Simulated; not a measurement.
# SrLiH3 (model cell, started as cubic perovskite with Sr in the octahedra), mode at Γ of 268.5i cm⁻¹, pattern of space group no. 161: energy from the parent against largest atomic shift, fitted and tested on a withheld row

System: SrLiH3 (model cell, started as cubic perovskite with Sr in the octahedra), mode at Γ of 268.5i cm⁻¹, pattern of space group no. 161, 2 Li, 2 Sr and 6 H in the cell. Cell as run: a = 6.545, b = 6.545, c = 6.545 Å, angles 51.7, 51.7, 51.7°, 10 atoms. From the study “SrLiH3 in R-3c, a phase reached by a soft mode: following an unstable mode”.

Method: DFT PBEsol, scalar-relativistic, plane waves, PAW; PAW set soft_1. Settings shared by all rows: cutoff 420 eV, 6×6×6 k-mesh. Each path keeps the symmetry of its pattern, so a lower phase may lie along a pattern not tried. The starting cell was built on a prototype and not taken from a measurement, so the phase need not exist.

Computed values, one withheld:

| largest atomic shift (Å) | energy from the parent (meV/atom) |
| --- | --- |
| 0 | 0.00 |
| 0.04 | -0.15 |
| 0.08 | -0.59 |
| 0.14 | ? |
| 0.22 | -4.04 |
| 0.32 | -7.54 |
| 0.45 | -11.64 |
| 0.6 | -13.26 |

**Question.** Fit the rows given and predict the energy from the parent at largest atomic shift = 0.14 Å.

**Law.** Measured from the parent, where it is zero, the energy is expanded in even powers of the amplitude, as for a mode whose two signs are alike. In symbols, E = c2 u² + c4 u⁴ + c6 u⁶, with energy from the parent in meV/atom.

**Fit.** Least squares on 6 rows gives c2 = -92.7125, c4 = 198.171 and c6 = -119.311.

```csv
largest atomic shift (Å),computed,fit,computed − fit
0.04,-0.15,-0.148,-0.002
0.08,-0.59,-0.585,-0.005
0.22,-4.04,-4.037,-0.003
0.32,-7.54,-7.544,0.004
0.45,-11.64,-11.639,-0.001
0.6,-13.26,-13.260,0.000
```

The quadratic term is negative, so the parent is unstable along this mode; the fit's minimum lies at u = 0.579 Å, 13.3 meV/atom down.

**Prediction.** At largest atomic shift = 0.14 Å the law predicts -1.742 meV/atom. The computed value is -1.75 meV/atom, 0.008 below the prediction. The row lies between fitted rows, so this is an interpolation. The miss is 2.7 times the rms residual of the fit, 0.003.

Measured cost of this study's runs, whether or not they are used above (PBEsol, SrLiH3, cutoff 420 eV), all on 8 threads of Intel Xeon at 2.60GHz (Ice Lake), shared host:

| run | atoms | k-mesh | q-mesh | runs | wall time |
| --- | --- | --- | --- | --- | --- |
| SCF | 5 | 4×4×4 | – | 1 | 1.7 s |
| cell relaxation | 5 | 6×6×6 | – | 3 | 0.96 to 8.8 s each |
| cell relaxation | 5 | 8×8×8 | – | 1 | 1.2 s |
| DFPT phonons | 5 | 8×8×8 | – | 1 | 15 s |
| DFPT phonons | 5 | 8×8×8 | 4×4×4 | 1 | 2.1 min |
| SCF | 10 | 6×6×6 | – | 34 | 0.87 to 2.5 s each |
| cell relaxation | 10 | 6×6×6 | – | 6 | 3.3 to 19 s each |
| DFPT phonons | 10 | 6×6×6 | – | 3 | 52 to 91 s each |
| SCF | 20 | 4×4×4 | – | 8 | 2.2 to 3 s each |
| cell relaxation | 20 | 4×4×4 | – | 1 | 20 s |

[Logs are printed without paths, hosts, clocks, repeated set-up lines and the standing remarks that a program may print on its own settings, such as how far it seeks lower states.]

[Hosts, paths, dates, database ids (printed as entryN), source tags and the programs' standing remarks are cut or masked in the printed files.]
